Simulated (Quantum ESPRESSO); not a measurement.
# ZrO2, fluorite type, strained in the (001) plane: a series in biaxial strain in the plane, part 6 of 7

Wanted: a table for ZrO2, fluorite type, strained in the (001) plane against biaxial strain in the plane, and what can be fitted to it.

Quantum ESPRESSO 7.5; plane-wave DFT, PBE, GBRV ultrasoft pseudopotentials.

So far. Step 6 (Variable-cell relaxation, -3 %):  The last row is no step: it is a fresh SCF in the final cell with a new plane-wave basis, -1 meV from the row before.

## (9) Variable-cell relaxation, 3 %

Contents of m7.relax.in:

```
&control
  prefix = 'm7.relax'
  outdir = './out'
  pseudo_dir = './pseudo'
  nstep = 40
  forc_conv_thr = 0.001
  calculation = 'vc-relax'
/
&system
  ibrav = 0
  nat = 6
  ntyp = 2
  ecutwfc = 50
  ecutrho = 250
  occupations = 'fixed'
/
&electrons
  conv_thr = 1e-10
  mixing_beta = 0.6
  electron_maxstep = 120
/
&ions
/
&cell
  cell_dofree = 'z'
  press_conv_thr = 0.3
/
ATOMIC_SPECIES
  Zr  91.2240  zr_pbe_v1.uspp.F.UPF
  O   15.9990  o_pbe_v1.2.uspp.F.UPF
CELL_PARAMETERS angstrom
  3.72551371727000 0.00000000000000 0.00000000000000
  0.00000000000000 3.72551371727000 0.00000000000000
  0.00000000000000 0.00000000000000 5.11520831100000
ATOMIC_POSITIONS crystal
  Zr  0.000000000000 0.000000000000 0.000000000000
  O   0.500000000000 0.000000000000 0.250000000000
  O   0.000000000000 0.500000000000 0.250000000000
  Zr  0.500000000000 0.500000000000 0.500000000000
  O   0.500000000000 0.000000000000 0.750000000000
  O   0.000000000000 0.500000000000 0.750000000000
K_POINTS automatic
  6 6 6 0 0 0
```

On the command line:

```bash
$ OMP_NUM_THREADS=1 mpirun -n 4 pw.x -nk 4 -in m7.relax.in > m7.relax.out
```

The log of the run:

```text
[banner, memory and clock lines left out]
Program PWSCF v.7.5 starts
[...]
Message from routine setup:
[...]
number of electrons       =        48.00
     number of Kohn-Sham states=           24
     kinetic-energy cutoff     =      50.0000  Ry
     charge density cutoff     =     250.0000  Ry
[...]
number of k points=    40
[...]
Dense  grid:    31909 G-vectors     FFT dimensions: (  36,  36,  50)
[...]
negative rho (up, down):  1.213E-01 0.000E+00
     Starting wfcs are   42 randomized atomic wfcs
[...]
negative rho (up, down):  1.249E-01 0.000E+00
[...]
estimated scf accuracy    <       2.39943746 Ry
[...]
negative rho (up, down):  1.259E-01 0.000E+00
[...]
estimated scf accuracy    <       3.32777833 Ry
[...]
negative rho (up, down):  1.272E-01 0.000E+00
[...]
estimated scf accuracy    <       0.01535299 Ry
[...]
negative rho (up, down):  1.286E-01 0.000E+00
[...]
estimated scf accuracy    <       0.03414655 Ry
[...]
negative rho (up, down):  1.291E-01 0.000E+00
[...]
estimated scf accuracy    <       0.00005023 Ry
[...]
negative rho (up, down):  1.291E-01 0.000E+00
[...]
estimated scf accuracy    <       0.00004418 Ry
[...]
negative rho (up, down):  1.291E-01 0.000E+00
[...]
estimated scf accuracy    <       0.00001071 Ry
[...]
negative rho (up, down):  1.291E-01 0.000E+00
[...]
estimated scf accuracy    <       0.00000203 Ry
[...]
negative rho (up, down):  1.291E-01 0.000E+00
[...]
estimated scf accuracy    <       0.00000030 Ry
[...]
negative rho (up, down):  1.291E-01 0.000E+00
[...]
estimated scf accuracy    <       0.00000004 Ry
[...]
negative rho (up, down):  1.291E-01 0.000E+00
[...]
estimated scf accuracy    <          8.7E-09 Ry
[...]
negative rho (up, down):  1.291E-01 0.000E+00
[...]
estimated scf accuracy    <          4.4E-09 Ry
[...]
negative rho (up, down):  1.291E-01 0.000E+00
[...]
estimated scf accuracy    <          2.8E-10 Ry
[...]
negative rho (up, down):  1.291E-01 0.000E+00
[...]
highest occupied level (ev):    11.2825
!    total energy              =    -328.39026688 Ry
     estimated scf accuracy    <          1.5E-12 Ry
[...]
one-electron contribution =     -56.55923677 Ry
     hartree contribution      =      56.72408599 Ry
     xc contribution           =     -64.86129700 Ry
     ewald contribution        =    -263.69381910 Ry
     convergence has been achieved in  14 iterations
     negative rho (up, down):  1.291E-01 0.000E+00
[...]
Total force =     0.000000     Total SCF correction =     0.000004
[...]
negative rho (up, down):  1.291E-01 0.000E+00
[...]
negative rho (up, down):  1.289E-01 0.000E+00
[...]
negative rho (up, down):  1.289E-01 0.000E+00
[...]
estimated scf accuracy    <       0.00003273 Ry
[...]
negative rho (up, down):  1.289E-01 0.000E+00
[...]
estimated scf accuracy    <       0.00000457 Ry
[...]
negative rho (up, down):  1.289E-01 0.000E+00
[...]
estimated scf accuracy    <       0.00000079 Ry
[...]
negative rho (up, down):  1.289E-01 0.000E+00
[...]
estimated scf accuracy    <       0.00000004 Ry
[...]
negative rho (up, down):  1.289E-01 0.000E+00
[...]
estimated scf accuracy    <       0.00000002 Ry
[...]
negative rho (up, down):  1.289E-01 0.000E+00
[...]
estimated scf accuracy    <       0.00000002 Ry
[...]
negative rho (up, down):  1.289E-01 0.000E+00
[...]
estimated scf accuracy    <          7.3E-10 Ry
[...]
negative rho (up, down):  1.289E-01 0.000E+00
[...]
estimated scf accuracy    <          7.4E-10 Ry
[...]
negative rho (up, down):  1.289E-01 0.000E+00
[...]
estimated scf accuracy    <          4.5E-10 Ry
[...]
negative rho (up, down):  1.289E-01 0.000E+00
[...]
estimated scf accuracy    <          2.4E-10 Ry
[...]
negative rho (up, down):  1.289E-01 0.000E+00
[...]
highest occupied level (ev):    11.4629
!    total energy              =    -328.39095742 Ry
     estimated scf accuracy    <          8.2E-12 Ry
[...]
one-electron contribution =     -55.57868849 Ry
     hartree contribution      =      56.46942043 Ry
     xc contribution           =     -64.89534627 Ry
     ewald contribution        =    -264.38634307 Ry
     convergence has been achieved in  11 iterations
     negative rho (up, down):  1.289E-01 0.000E+00
[...]
Total force =     0.000000     Total SCF correction =     0.000000
[...]
negative rho (up, down):  1.289E-01 0.000E+00
[...]
negative rho (up, down):  1.288E-01 0.000E+00
[...]
negative rho (up, down):  1.288E-01 0.000E+00
[...]
estimated scf accuracy    <       0.00000227 Ry
[...]
negative rho (up, down):  1.288E-01 0.000E+00
[...]
estimated scf accuracy    <       0.00000035 Ry
[...]
negative rho (up, down):  1.288E-01 0.000E+00
[...]
estimated scf accuracy    <       0.00000006 Ry
[...]
negative rho (up, down):  1.288E-01 0.000E+00
[...]
estimated scf accuracy    <          2.7E-09 Ry
[...]
negative rho (up, down):  1.288E-01 0.000E+00
[...]
estimated scf accuracy    <          1.7E-09 Ry
[...]
negative rho (up, down):  1.288E-01 0.000E+00
[...]
estimated scf accuracy    <          1.4E-09 Ry
[...]
negative rho (up, down):  1.288E-01 0.000E+00
[...]
estimated scf accuracy    <          4.8E-11 Ry
[...]
negative rho (up, down):  1.288E-01 0.000E+00
[...]
estimated scf accuracy    <          4.7E-11 Ry
[...]
negative rho (up, down):  1.288E-01 0.000E+00
[...]
estimated scf accuracy    <          1.9E-11 Ry
[...]
negative rho (up, down):  1.288E-01 0.000E+00
[...]
estimated scf accuracy    <          2.4E-12 Ry
[...]
negative rho (up, down):  1.288E-01 0.000E+00
[...]
highest occupied level (ev):    11.5107
!    total energy              =    -328.39098757 Ry
     estimated scf accuracy    <          2.1E-13 Ry
[...]
one-electron contribution =     -55.32060069 Ry
     hartree contribution      =      56.40253369 Ry
     xc contribution           =     -64.90429783 Ry
     ewald contribution        =    -264.56862274 Ry
     convergence has been achieved in  11 iterations
     negative rho (up, down):  1.288E-01 0.000E+00
[...]
Total force =     0.000000     Total SCF correction =     0.000000
[...]
negative rho (up, down):  1.288E-01 0.000E+00
[...]
number of electrons       =        48.00
     number of Kohn-Sham states=           24
     kinetic-energy cutoff     =      50.0000  Ry
     charge density cutoff     =     250.0000  Ry
[...]
number of k points=    40
[...]
Dense  grid:    31653 G-vectors     FFT dimensions: (  36,  36,  50)
[...]
negative rho (up, down):  1.211E-01 0.000E+00
     Starting wfcs are   42 randomized atomic wfcs
[...]
negative rho (up, down):  1.246E-01 0.000E+00
[...]
estimated scf accuracy    <       2.34013842 Ry
[...]
negative rho (up, down):  1.258E-01 0.000E+00
[...]
estimated scf accuracy    <       2.98177212 Ry
[...]
negative rho (up, down):  1.272E-01 0.000E+00
[...]
estimated scf accuracy    <       0.01432594 Ry
[...]
negative rho (up, down):  1.283E-01 0.000E+00
[...]
estimated scf accuracy    <       0.04221008 Ry
[...]
negative rho (up, down):  1.290E-01 0.000E+00
[...]
estimated scf accuracy    <       0.00060633 Ry
[...]
negative rho (up, down):  1.289E-01 0.000E+00
[...]
estimated scf accuracy    <       0.00134574 Ry
[...]
negative rho (up, down):  1.288E-01 0.000E+00
[...]
estimated scf accuracy    <       0.00046799 Ry
[...]
negative rho (up, down):  1.288E-01 0.000E+00
[...]
estimated scf accuracy    <       0.00002439 Ry
[...]
negative rho (up, down):  1.288E-01 0.000E+00
[...]
estimated scf accuracy    <       0.00000748 Ry
[...]
negative rho (up, down):  1.288E-01 0.000E+00
[...]
estimated scf accuracy    <       0.00000009 Ry
[...]
negative rho (up, down):  1.288E-01 0.000E+00
[...]
estimated scf accuracy    <       0.00000006 Ry
[...]
negative rho (up, down):  1.288E-01 0.000E+00
[...]
estimated scf accuracy    <       0.00000004 Ry
[...]
negative rho (up, down):  1.288E-01 0.000E+00
[...]
estimated scf accuracy    <          2.4E-09 Ry
[...]
negative rho (up, down):  1.288E-01 0.000E+00
[...]
estimated scf accuracy    <          1.5E-10 Ry
[...]
negative rho (up, down):  1.288E-01 0.000E+00
[...]
estimated scf accuracy    <          3.9E-11 Ry
[...]
negative rho (up, down):  1.288E-01 0.000E+00
[...]
estimated scf accuracy    <          7.5E-12 Ry
[...]
negative rho (up, down):  1.288E-01 0.000E+00
[...]
estimated scf accuracy    <          1.5E-12 Ry
[...]
negative rho (up, down):  1.288E-01 0.000E+00
[...]
estimated scf accuracy    <          1.8E-12 Ry
[...]
negative rho (up, down):  1.288E-01 0.000E+00
[...]
highest occupied level (ev):    11.5109
!    total energy              =    -328.39090868 Ry
     estimated scf accuracy    <          9.9E-13 Ry
[...]
one-electron contribution =     -55.32048190 Ry
     hartree contribution      =      56.40246912 Ry
     xc contribution           =     -64.90427316 Ry
     ewald contribution        =    -264.56862274 Ry
     convergence has been achieved in  19 iterations
     negative rho (up, down):  1.288E-01 0.000E+00
[...]
Total force =     0.000000     Total SCF correction =     0.000000
[...]
negative rho (up, down):  1.288E-01 0.000E+00
[...]
```

Wall time 39 s (4 MPI ranks of AMD EPYC 9R14 (Zen 4), shared host); peak memory 0.43 GiB.

Relaxation path:

| step | energy less that of the first step (eV) | largest force (eV/Å) | volume (Å³) |
| --- | --- | --- | --- |
| 1 | 0.0000 | 0.0000 | 71.00 |
| 2 | -0.0094 | 0.0000 | 70.45 |
| 3 | -0.0098 | 0.0000 | 70.31 |
| 4 | -0.0087 | 0.0000 | 70.31 |

| conventional cell, symmetrised | before | after | change |
| --- | --- | --- | --- |
| a (Å) | 3.726 | 3.726 | -0.0 % |
| b (Å) | 3.726 | 3.726 | -0.0 % |
| c (Å) | 5.115 | 5.065 | -1.0 % |
| volume (Å³/atom) | 11.83 | 11.72 | -1.0 % |

Final coordinates:

```cif
data_structure
_symmetry_space_group_name_H-M 'P 1'
_symmetry_Int_Tables_number 1
_cell_length_a 3.7255
_cell_length_b 3.7255
_cell_length_c 5.0655
_cell_angle_alpha 90.000
_cell_angle_beta 90.000
_cell_angle_gamma 90.000
_cell_volume 70.31
loop_
_atom_site_label
_atom_site_type_symbol
_atom_site_fract_x
_atom_site_fract_y
_atom_site_fract_z
_atom_site_occupancy
Zr1 Zr 0.00000 0.00000 0.00000 1
O2 O 0.50000 0.00000 0.25000 1
O3 O 0.00000 0.50000 0.25000 1
Zr4 Zr 0.50000 0.50000 0.50000 1
O5 O 0.50000 0.00000 0.75000 1
O6 O 0.00000 0.50000 0.75000 1
```

 The last row is no step: it is a fresh SCF in the final cell with a new plane-wave basis, +1 meV from the row before.

This step gave:

| Property | Result |
| --- | --- |
| free energy | -4467.9859 eV |
| valence top, on the run's zero | 11.51 eV |

## (10) SCF with pw.x, 3 %

Contents of m7.scf.in:

```
&control
  prefix = 'm7.scf'
  outdir = './out'
  pseudo_dir = './pseudo'
  calculation = 'scf'
  tprnfor = .true.
/
&system
  ibrav = 0
  nat = 6
  ntyp = 2
  ecutwfc = 40
  ecutrho = 200
  occupations = 'fixed'
  nbnd = 28
/
&electrons
  conv_thr = 1e-09
  mixing_beta = 0.6
  electron_maxstep = 120
/
ATOMIC_SPECIES
  Zr  91.2240  zr_pbe_v1.uspp.F.UPF
  O   15.9990  o_pbe_v1.2.uspp.F.UPF
CELL_PARAMETERS angstrom
  3.72551371700000 0.00000000000000 0.00000000000000
  0.00000000000000 3.72551371700000 0.00000000000000
  0.00000000000000 0.00000000000000 5.06547017200000
ATOMIC_POSITIONS crystal
  Zr  0.000000000000 0.000000000000 0.000000000000
  O   0.500000000000 0.000000000000 0.250000006400
  O   0.000000000000 0.500000000000 0.250000006400
  Zr  0.500000000000 0.500000000000 0.500000000000
  O   0.500000000000 0.000000000000 0.749999993600
  O   0.000000000000 0.500000000000 0.749999993600
K_POINTS automatic
  6 6 6 0 0 0
```

On the command line:

```bash
$ OMP_NUM_THREADS=1 mpirun -n 4 pw.x -nk 4 -in m7.scf.in > m7.scf.out
```

The log of the run:

```text
[banner, memory and clock lines left out]
Program PWSCF v.7.5 starts
[...]
Message from routine setup:
[...]
number of electrons       =        48.00
     number of Kohn-Sham states=           28
     kinetic-energy cutoff     =      40.0000  Ry
     charge density cutoff     =     200.0000  Ry
[...]
number of k points=    40
[...]
Dense  grid:    22675 G-vectors     FFT dimensions: (  32,  32,  45)
[...]
negative rho (up, down):  1.266E-01 0.000E+00
     Starting wfcs are   42 randomized atomic wfcs
[...]
negative rho (up, down):  1.309E-01 0.000E+00
[...]
estimated scf accuracy    <       2.38718171 Ry
[...]
negative rho (up, down):  1.317E-01 0.000E+00
[...]
estimated scf accuracy    <       3.45543086 Ry
[...]
negative rho (up, down):  1.332E-01 0.000E+00
[...]
estimated scf accuracy    <       0.02248574 Ry
[...]
negative rho (up, down):  1.347E-01 0.000E+00
[...]
estimated scf accuracy    <       0.02417986 Ry
[...]
negative rho (up, down):  1.356E-01 0.000E+00
[...]
estimated scf accuracy    <       0.00010207 Ry
[...]
negative rho (up, down):  1.353E-01 0.000E+00
[...]
estimated scf accuracy    <       0.00080136 Ry
[...]
negative rho (up, down):  1.353E-01 0.000E+00
[...]
estimated scf accuracy    <       0.00006710 Ry
[...]
negative rho (up, down):  1.354E-01 0.000E+00
[...]
estimated scf accuracy    <       0.00005732 Ry
[...]
negative rho (up, down):  1.354E-01 0.000E+00
[...]
estimated scf accuracy    <       0.00000490 Ry
[...]
negative rho (up, down):  1.354E-01 0.000E+00
[...]
estimated scf accuracy    <       0.00000564 Ry
[...]
negative rho (up, down):  1.354E-01 0.000E+00
[...]
estimated scf accuracy    <       0.00000072 Ry
[...]
negative rho (up, down):  1.354E-01 0.000E+00
[...]
estimated scf accuracy    <          8.4E-09 Ry
[...]
negative rho (up, down):  1.354E-01 0.000E+00
[...]
highest occupied, lowest unoccupied level (ev):    11.5117   14.2502
!    total energy              =    -328.38952773 Ry
     estimated scf accuracy    <          1.0E-10 Ry
[...]
one-electron contribution =     -55.31925074 Ry
     hartree contribution      =      56.40216235 Ry
     xc contribution           =     -64.90381659 Ry
     ewald contribution        =    -264.56862275 Ry
     convergence has been achieved in  13 iterations
     negative rho (up, down):  1.354E-01 0.000E+00
[...]
Total force =     0.000006     Total SCF correction =     0.000010
[...]
```

The job ended after 8.1 s (4 MPI ranks; peak memory 0.35 GiB; 31 s of CPU time).

Numbers from this step:

```
free energy                          : -4467.9671 eV
conduction bottom, on the run's zero : 14.25 eV
gap by band count                    : 2.738 eV
```

## (11) Complex bands with pwcond.x, 3 %

Contents of m7.cbs.in:

```
&inputcond
  outdir = './out'
  prefixl = 'm7.scf'
  band_file = 'm7.cbs'
  ikind = 0
  ewind = 4.0
  epsproj = 1e-05
  nz1 = 7
  energy0 = 5.55
  denergy = -0.15
/
3
  0.00000000 0.00000000 1.00000000
  0.50000000 0.00000000 1.00000000
  0.50000000 0.50000000 1.00000000
45
```

On the command line:

```bash
$ OMP_NUM_THREADS=1 mpirun -n 4 pwcond.x -in m7.cbs.in > m7.cbs.out
```

The log of the run:

```text
[banner, memory and clock lines left out]
Program PWCOND v.7.5 starts
[citation notice left out]

[...]
./out/m7.scf.save/

[...]
negative rho (up, down):  1.354E-01 0.000E+00
     Reading collected, re-writing distributed wavefunctions

===== INPUT FILE containing the left lead =====

     GEOMETRY:

     lattice parameter (alat)  =       7.0402  a.u.
     the volume                =     474.4481 (a.u.)^3
     the cross section         =      49.5644 (a.u.)^2
     l of the unit cell        =       1.3597 (alat)
[...]
0.0808123   0.0000000   5.4000000
 Left moving states:
   k1(2pi/a)   k2(2pi/a)   E-Ef (eV)
  -0.0808123   0.0000000   5.4000000
[... further energies and points left out ...]
---  E-Ef =   -0.9000000  k =    0.5000000   0.5000000
---  ie =         44  ik =          3
 Nchannels of the left tip =            0
 Right moving states:
   k1(2pi/a)   k2(2pi/a)   E-Ef (eV)
 Left moving states:
   k1(2pi/a)   k2(2pi/a)   E-Ef (eV)

---  E-Ef =   -1.0500000  k =    0.5000000   0.5000000
---  ie =         45  ik =          3
 Nchannels of the left tip =            0
 Right moving states:
   k1(2pi/a)   k2(2pi/a)   E-Ef (eV)
 Left moving states:
   k1(2pi/a)   k2(2pi/a)   E-Ef (eV)

[...]
```

Run time: 80 s. Hardware: 4 MPI ranks; peak memory 0.31 GiB; 5.3 min of CPU time.

K across = (0, 0) in the cell's reciprocal vectors; values within 0.0025 1/Å of each other count once, columns are sorted by size at each energy, a dash where no further value was kept. The Im kz of the slowest decaying states by energy, zero at the highest filled level of the SCF mesh:

| energy (eV) | decay 1 (Å⁻¹) | decay 2 (Å⁻¹) | decay 3 (Å⁻¹) |
| --- | --- | --- | --- |
| -1.05 | 0.344 | 0.946 | 1.02 |
| -0.90 | 0.934 | 1.01 | 1.23 |
| -0.75 | 0.297 | 0.922 | 0.996 |
| -0.45 | 0.024 | 0.445 | 0.897 |
| -0.30 | 0.099 | 0.488 | 0.884 |
| -0.15 | 0.136 | 0.523 | 0.871 |
| 0.00 | 0.014 | 0.163 | 0.551 |
| 0.15 | 0.104 | 0.184 | 0.576 |
| 0.45 | 0.175 | 0.216 | 0.615 |
| 0.60 | 0.198 | 0.229 | 0.631 |
| 0.75 | 0.218 | 0.24 | 0.645 |
| 0.90 | 0.235 | 0.248 | 0.657 |
| 1.05 | 0.25 | 0.256 | 0.668 |
| 1.20 | 0.261 | 0.678 | 0.727 |
| 1.50 | 0.269 | 0.283 | 0.686 |
| 1.65 | 0.27 | 0.291 | 0.664 |
| 1.80 | 0.269 | 0.298 | 0.641 |
| 1.95 | 0.266 | 0.304 | 0.616 |
| 2.10 | 0.261 | 0.309 | 0.566 |
| 2.40 | 0.241 | 0.316 | 0.42 |
| 2.55 | 0.223 | 0.316 | 0.489 |
| 2.70 | 0.145 | 0.195 | 0.319 |
| 2.85 | 0.151 | 0.319 | 0.397 |
| 3.00 | 0.047 | 0.318 | 0.335 |
| 3.30 | 0.07 | 0.313 | 0.468 |
| 3.45 | 0.309 | 0.448 | 0.72 |
| 3.60 | 0.304 | 0.43 | 0.718 |
| 3.75 | 0.071 | 0.298 | 0.413 |
| 3.90 | 0.205 | 0.29 | 0.398 |
| 4.05 | 0.269 | 0.281 | 0.384 |
| 4.35 | 0.256 | 0.275 | 0.344 |
| 4.50 | 0.241 | 0.341 | 0.347 |
| 4.65 | 0.222 | 0.325 | 0.388 |
| 4.80 | 0.199 | 0.309 | 0.404 |
| 4.95 | 0.17 | 0.291 | 0.417 |
| 5.25 | 0.064 | 0.247 | 0.435 |
| 5.40 | 0.219 | 0.442 | 0.563 |
| 5.55 | 0.185 | 0.447 | 0.583 |

(Part 6 of 7 ends here.)

[Logs are printed without paths, hosts, clocks, repeated set-up lines and the standing remarks that a program may print on its own settings, such as how far it seeks lower states.]

[Hosts, paths, dates, database ids (printed as entryN), source tags and the programs' standing remarks are cut or masked in the printed files.]

[Maps of the electrostatic potential energy from the unnamed code leave out the sawtooth potential of an applied field or a dipole correction, so their vacuum need not be flat; planar profiles and work functions include it.]
